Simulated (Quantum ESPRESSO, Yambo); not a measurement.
# HfS2 (1T monolayer): a self-consistent loop beyond G0W0, cycle by cycle, part 2 of 2

How far does self-consistency move the gap of HfS2 (1T monolayer)?

Quantum ESPRESSO 7.5 and Yambo 5.3.0; PBE and many-body steps on it, plane waves. Known limits of the many-body steps: not at the basis limit; no spin-orbit coupling.

So far. Step 5 (evGW0, cycle 1): Against G0W0 in Yambo (6×6×1 mesh, 98 bands, screening to 108.8 eV, Godby-Needs plasmon pole), the gap moves by +0.256 eV. Step 6 (evGW0, cycle 2): Against the cycle before, the gap moves by +0.038 eV.

## (7) evGW0, cycle 3

Level of this step: evGW0 on PBE, plane waves, norm-conserving pseudopotentials (Yambo).

Input file gw4.in:

```
HF_and_locXC
gw0
dyson
ppa
em1d
rim_cut
rim_w
RandQpts= 3000000
RandGvec= 100 RL
CUTGeo= "slab z"
RandGvecW= 9 RL
EXXRLvcs= 50 Ry
VXCRLvcs= 200 Ry
Chimod= "HARTREE"
% BndsRnXp
 1 | 98 |
%
NGsBlkXp= 8 Ry
% LongDrXp
 1 | 1 | 0 |
%
% GbndRnge
 1 | 98 |
%
DysSolver= "n"
ExtendOut
PPAPntXp= 27.21138 eV
% QPkrange
 1 | 7 | 5 | 17 |
%
GfnQPdb= "E < ./gw3_fix/ndb.QP"
```

Run with:

```sh
> OMP_NUM_THREADS=1 mpirun -n 4 yambo -F gw4.in -J gw4,gw1_W -C gw4 > gw4.log
```

The log of the run:

```text
 Yambo, version 5.3.0

 [02] CORE Variables Setup
 =========================

  [... cell, symmetries and grids as in the set-up ...]

  [02.05] Energies & Occupations
  ==============================

  [X] === General ===
  [X] Electronic Temperature                        :  0.000000  0.000000 [eV K]
  [X] Bosonic    Temperature                        :  0.000000  0.000000 [eV K]
  [X] Finite Temperature mode                       : no
  [X] El. density                                   :  0.12998E+24 [cm-3]
[...]
Sx RL components                                 :   7467

  QP @ state[ 1 ] K range                          :   1   7
  QP @ state[ 1 ] b range                          :   5  17
  GF energies kind                                 : Perdew, Burke & Ernzerhof(X)+Perdew, Burke & Ernzerhof(C)+ E < ./gw1/ndb.QP + @E Fit+ E < ./gw2_fix/
  GF WF`s kind                                     : Perdew, Burke & Ernzerhof(X)+Perdew, Burke & Ernzerhof(C)
  Xs energies kind                                 : Perdew, Burke & Ernzerhof(X)+Perdew, Burke & Ernzerhof(C)
  Xs WF`s kind                                     : Perdew, Burke & Ernzerhof(X)+Perdew, Burke & Ernzerhof(C)

 [16] Game Over & Game summary
```

This step gave:

| Quantity | Value |
| --- | --- |
| quasiparticle gap on the mesh | 3.279 eV |
| gap of the density functional on the mesh | 1.333 eV |
| k of the valence top | 0, 0, 0 |
| k of the conduction bottom | 0, -0.5, 0 |
| least direct quasiparticle gap on the computed points | 4.378 eV |

Against the cycle before, the gap moves by +0.006 eV.

The program's own table gives 3.640 eV, which is too large where the input levels are shifted: this version takes Σc at the unshifted level E₀, yet steps from the shifted one. The value above is the Newton step from E₀, E₀ + Z(Σc + Σx − Vxc), rebuilt from the printed columns.

## (8) evGW, cycle 1

This step: evGW on PBE, plane waves, norm-conserving pseudopotentials.

gw5.in, as its differences from gw4.in of step 7:

```diff
@@ -30,2 +30,3 @@
 %
-GfnQPdb= "E < ./gw3_fix/ndb.QP"
+GfnQPdb= "E < ./gw1/ndb.QP"
+XfnQPdb= "E < ./gw1/ndb.QP"
```

Run with:

```sh
> OMP_NUM_THREADS=1 mpirun -n 4 yambo -F gw5.in -J gw5 -C gw5 > gw5.log
```

The log of the run:

```text
 Yambo, version 5.3.0

 [02] CORE Variables Setup
 =========================

  [... cell, symmetries and grids as in the set-up ...]

  [02.05] Energies & Occupations
  ==============================

  [X] === General ===
  [X] Electronic Temperature                        :  0.000000  0.000000 [eV K]
  [X] Bosonic    Temperature                        :  0.000000  0.000000 [eV K]
  [X] Finite Temperature mode                       : no
  [X] El. density                                   :  0.12998E+24 [cm-3]
[...]
Sx RL components                                 :   7467

  QP @ state[ 1 ] K range                          :   1   7
  QP @ state[ 1 ] b range                          :   5  17
  GF energies kind                                 : Perdew, Burke & Ernzerhof(X)+Perdew, Burke & Ernzerhof(C)+ E < ./gw1/ndb.QP + @E Fit
  GF WF`s kind                                     : Perdew, Burke & Ernzerhof(X)+Perdew, Burke & Ernzerhof(C)
  Xs energies kind                                 : Perdew, Burke & Ernzerhof(X)+Perdew, Burke & Ernzerhof(C)
  Xs WF`s kind                                     : Perdew, Burke & Ernzerhof(X)+Perdew, Burke & Ernzerhof(C)

 [18] Game Over & Game summary
```

Numbers from this step:

```
quasiparticle gap on the mesh                         : 3.594 eV
gap of the density functional on the mesh             : 1.333 eV
k of the valence top                                  : 0, 0, 0
k of the conduction bottom                            : 0, -0.5, 0
least direct quasiparticle gap on the computed points : 4.718 eV
```

Against G0W0 in Yambo (6×6×1 mesh, 98 bands, screening to 108.8 eV, Godby-Needs plasmon pole), the gap moves by +0.615 eV.

The program's own table gives 3.864 eV, which is too large where the input levels are shifted: this version takes Σc at the unshifted level E₀, yet steps from the shifted one. The value above is the Newton step from E₀, E₀ + Z(Σc + Σx − Vxc), rebuilt from the printed columns.

## (9) evGW, cycle 2

gw6.in, as its differences from gw5.in of step 8:

```diff
@@ -30,3 +30,3 @@
 %
-GfnQPdb= "E < ./gw1/ndb.QP"
-XfnQPdb= "E < ./gw1/ndb.QP"
+GfnQPdb= "E < ./gw5_fix/ndb.QP"
+XfnQPdb= "E < ./gw5_fix/ndb.QP"
```

Run with:

```sh
> OMP_NUM_THREADS=1 mpirun -n 4 yambo -F gw6.in -J gw6 -C gw6 > gw6.log
```

The log of the run:

```text
 Yambo, version 5.3.0

 [02] CORE Variables Setup
 =========================

  [... cell, symmetries and grids as in the set-up ...]

  [02.05] Energies & Occupations
  ==============================

  [X] === General ===
  [X] Electronic Temperature                        :  0.000000  0.000000 [eV K]
  [X] Bosonic    Temperature                        :  0.000000  0.000000 [eV K]
  [X] Finite Temperature mode                       : no
  [X] El. density                                   :  0.12998E+24 [cm-3]
[...]
Sx RL components                                 :   7467

  QP @ state[ 1 ] K range                          :   1   7
  QP @ state[ 1 ] b range                          :   5  17
  GF energies kind                                 : Perdew, Burke & Ernzerhof(X)+Perdew, Burke & Ernzerhof(C)+ E < ./gw1/ndb.QP + @E Fit+ E < ./gw5_fix/
  GF WF`s kind                                     : Perdew, Burke & Ernzerhof(X)+Perdew, Burke & Ernzerhof(C)
  Xs energies kind                                 : Perdew, Burke & Ernzerhof(X)+Perdew, Burke & Ernzerhof(C)
  Xs WF`s kind                                     : Perdew, Burke & Ernzerhof(X)+Perdew, Burke & Ernzerhof(C)

 [18] Game Over & Game summary
```

This step gave:

```
quasiparticle gap on the mesh                         : 3.788 eV
gap of the density functional on the mesh             : 1.333 eV
k of the valence top                                  : 0, 0, 0
k of the conduction bottom                            : 0, -0.5, 0
least direct quasiparticle gap on the computed points : 4.940 eV
```

Against the cycle before, the gap moves by +0.194 eV.

The program's own table gives 4.124 eV, which is too large where the input levels are shifted: this version takes Σc at the unshifted level E₀, yet steps from the shifted one. The value above is the Newton step from E₀, E₀ + Z(Σc + Σx − Vxc), rebuilt from the printed columns.

## (10) evGW, cycle 3

gw7.in, as its differences from gw6.in of step 9:

```diff
@@ -30,3 +30,3 @@
 %
-GfnQPdb= "E < ./gw5_fix/ndb.QP"
-XfnQPdb= "E < ./gw5_fix/ndb.QP"
+GfnQPdb= "E < ./gw6_fix/ndb.QP"
+XfnQPdb= "E < ./gw6_fix/ndb.QP"
```

Run with:

```sh
> OMP_NUM_THREADS=1 mpirun -n 4 yambo -F gw7.in -J gw7 -C gw7 > gw7.log
```

The log of the run:

```text
 Yambo, version 5.3.0

 [02] CORE Variables Setup
 =========================

  [... cell, symmetries and grids as in the set-up ...]

  [02.05] Energies & Occupations
  ==============================

  [X] === General ===
  [X] Electronic Temperature                        :  0.000000  0.000000 [eV K]
  [X] Bosonic    Temperature                        :  0.000000  0.000000 [eV K]
  [X] Finite Temperature mode                       : no
  [X] El. density                                   :  0.12998E+24 [cm-3]
[...]
Sx RL components                                 :   7467

  QP @ state[ 1 ] K range                          :   1   7
  QP @ state[ 1 ] b range                          :   5  17
  GF energies kind                                 : Perdew, Burke & Ernzerhof(X)+Perdew, Burke & Ernzerhof(C)+ E < ./gw1/ndb.QP + @E Fit+ E < ./gw5_fix/
  GF WF`s kind                                     : Perdew, Burke & Ernzerhof(X)+Perdew, Burke & Ernzerhof(C)
  Xs energies kind                                 : Perdew, Burke & Ernzerhof(X)+Perdew, Burke & Ernzerhof(C)
  Xs WF`s kind                                     : Perdew, Burke & Ernzerhof(X)+Perdew, Burke & Ernzerhof(C)

 [18] Game Over & Game summary
```

Numbers from this step:

```
quasiparticle gap on the mesh                         : 3.846 eV
gap of the density functional on the mesh             : 1.333 eV
k of the valence top                                  : 0, 0, 0
k of the conduction bottom                            : 0, -0.5, 0
least direct quasiparticle gap on the computed points : 5.006 eV
```

Against the cycle before, the gap moves by +0.058 eV.

The program's own table gives 4.200 eV, which is too large where the input levels are shifted: this version takes Σc at the unshifted level E₀, yet steps from the shifted one. The value above is the Newton step from E₀, E₀ + Z(Σc + Σx − Vxc), rebuilt from the printed columns.

## (11) evGW, cycle 4

gw8.in, as its differences from gw7.in of step 10:

```diff
@@ -30,3 +30,3 @@
 %
-GfnQPdb= "E < ./gw6_fix/ndb.QP"
-XfnQPdb= "E < ./gw6_fix/ndb.QP"
+GfnQPdb= "E < ./gw7_fix/ndb.QP"
+XfnQPdb= "E < ./gw7_fix/ndb.QP"
```

Run with:

```sh
> OMP_NUM_THREADS=1 mpirun -n 4 yambo -F gw8.in -J gw8 -C gw8 > gw8.log
```

The log of the run:

```text
 Yambo, version 5.3.0

 [02] CORE Variables Setup
 =========================

  [... cell, symmetries and grids as in the set-up ...]

  [02.05] Energies & Occupations
  ==============================

  [X] === General ===
  [X] Electronic Temperature                        :  0.000000  0.000000 [eV K]
  [X] Bosonic    Temperature                        :  0.000000  0.000000 [eV K]
  [X] Finite Temperature mode                       : no
  [X] El. density                                   :  0.12998E+24 [cm-3]
[...]
Sx RL components                                 :   7467

  QP @ state[ 1 ] K range                          :   1   7
  QP @ state[ 1 ] b range                          :   5  17
  GF energies kind                                 : Perdew, Burke & Ernzerhof(X)+Perdew, Burke & Ernzerhof(C)+ E < ./gw1/ndb.QP + @E Fit+ E < ./gw5_fix/
  GF WF`s kind                                     : Perdew, Burke & Ernzerhof(X)+Perdew, Burke & Ernzerhof(C)
  Xs energies kind                                 : Perdew, Burke & Ernzerhof(X)+Perdew, Burke & Ernzerhof(C)
  Xs WF`s kind                                     : Perdew, Burke & Ernzerhof(X)+Perdew, Burke & Ernzerhof(C)

 [18] Game Over & Game summary
```

This step gave:

```
quasiparticle gap on the mesh                         : 3.863 eV
gap of the density functional on the mesh             : 1.333 eV
k of the valence top                                  : 0, 0, 0
k of the conduction bottom                            : 0, -0.5, 0
least direct quasiparticle gap on the computed points : 5.026 eV
```

Against the cycle before, the gap moves by +0.017 eV.

The program's own table gives 4.222 eV, which is too large where the input levels are shifted: this version takes Σc at the unshifted level E₀, yet steps from the shifted one. The value above is the Newton step from E₀, E₀ + Z(Σc + Σx − Vxc), rebuilt from the printed columns.

## (12) evGW, cycle 5

gw9.in, as its differences from gw8.in of step 11:

```diff
@@ -30,3 +30,3 @@
 %
-GfnQPdb= "E < ./gw7_fix/ndb.QP"
-XfnQPdb= "E < ./gw7_fix/ndb.QP"
+GfnQPdb= "E < ./gw8_fix/ndb.QP"
+XfnQPdb= "E < ./gw8_fix/ndb.QP"
```

Run with:

```sh
> OMP_NUM_THREADS=1 mpirun -n 4 yambo -F gw9.in -J gw9 -C gw9 > gw9.log
```

The log of the run:

```text
 Yambo, version 5.3.0

 [02] CORE Variables Setup
 =========================

  [... cell, symmetries and grids as in the set-up ...]

  [02.05] Energies & Occupations
  ==============================

  [X] === General ===
  [X] Electronic Temperature                        :  0.000000  0.000000 [eV K]
  [X] Bosonic    Temperature                        :  0.000000  0.000000 [eV K]
  [X] Finite Temperature mode                       : no
  [X] El. density                                   :  0.12998E+24 [cm-3]
[...]
Sx RL components                                 :   7467

  QP @ state[ 1 ] K range                          :   1   7
  QP @ state[ 1 ] b range                          :   5  17
  GF energies kind                                 : Perdew, Burke & Ernzerhof(X)+Perdew, Burke & Ernzerhof(C)+ E < ./gw1/ndb.QP + @E Fit+ E < ./gw5_fix/
  GF WF`s kind                                     : Perdew, Burke & Ernzerhof(X)+Perdew, Burke & Ernzerhof(C)
  Xs energies kind                                 : Perdew, Burke & Ernzerhof(X)+Perdew, Burke & Ernzerhof(C)
  Xs WF`s kind                                     : Perdew, Burke & Ernzerhof(X)+Perdew, Burke & Ernzerhof(C)

 [18] Game Over & Game summary
```

Numbers from this step:

```
quasiparticle gap on the mesh                         : 3.868 eV
gap of the density functional on the mesh             : 1.333 eV
k of the valence top                                  : 0, 0, 0
k of the conduction bottom                            : 0, -0.5, 0
least direct quasiparticle gap on the computed points : 5.031 eV
```

Against the cycle before, the gap moves by +0.004 eV.

The program's own table gives 4.228 eV, which is too large where the input levels are shifted: this version takes Σc at the unshifted level E₀, yet steps from the shifted one. The value above is the Newton step from E₀, E₀ + Z(Σc + Σx − Vxc), rebuilt from the printed columns.

## (13) The runs together

```tsv
run	mesh	bands	screening cutoff (eV)	DFT gap (eV)	gap on the mesh (eV)	direct (eV)
G0W0	6×6×1	98	108.8	1.333	2.979	4.005
evGW0, cycle 1	6×6×1	98	108.8	1.333	3.235	4.322
evGW0, cycle 2	6×6×1	98	108.8	1.333	3.273	4.370
evGW0, cycle 3	6×6×1	98	108.8	1.333	3.279	4.378
evGW, cycle 1	6×6×1	98	108.8	1.333	3.594	4.718
evGW, cycle 2	6×6×1	98	108.8	1.333	3.788	4.940
evGW, cycle 3	6×6×1	98	108.8	1.333	3.846	5.006
evGW, cycle 4	6×6×1	98	108.8	1.333	3.863	5.026
evGW, cycle 5	6×6×1	98	108.8	1.333	3.868	5.031
```

## (14) Results

```yaml
g0w0: 2.979 eV
evgw0_cycle_1: 3.235 eV
evgw0_cycle_2: 3.273 eV
evgw0_cycle_3: 3.279 eV
evgw_cycle_1: 3.594 eV
evgw_cycle_2: 3.788 eV
evgw_cycle_3: 3.846 eV
evgw_cycle_4: 3.863 eV
evgw_cycle_5: 3.868 eV
known_limits: not at the basis limit; no spin-orbit coupling
```

In words: evGW0 ends at 3.28 eV, +0.30 eV from G0W0, after 3 cycles; the last moved the gap by 0.006 eV. evGW ends at 3.87 eV, +0.89 eV from G0W0, after 5 cycles; the last moved the gap by 0.004 eV. Bands and cutoff are finite, so the gap is not at the basis limit. The miss can reach some tenths of an eV and take either sign; the mesh is an error of its own. The many-body steps are scalar-relativistic: spin-orbit coupling is not in them.

[Paths, hosts, dates, memory and timing lines, banners, echoed tables and standing remarks are left out of the program output.]

[Logs are printed without paths, hosts, clocks, repeated set-up lines and the standing remarks that a program may print on its own settings, such as how far it seeks lower states.]

[Runs of the session that timed out or met a known fault of the program may be left out.]

[Hosts, paths, dates, database ids (printed as entryN), source tags and the programs' standing remarks are cut or masked in the printed files.]
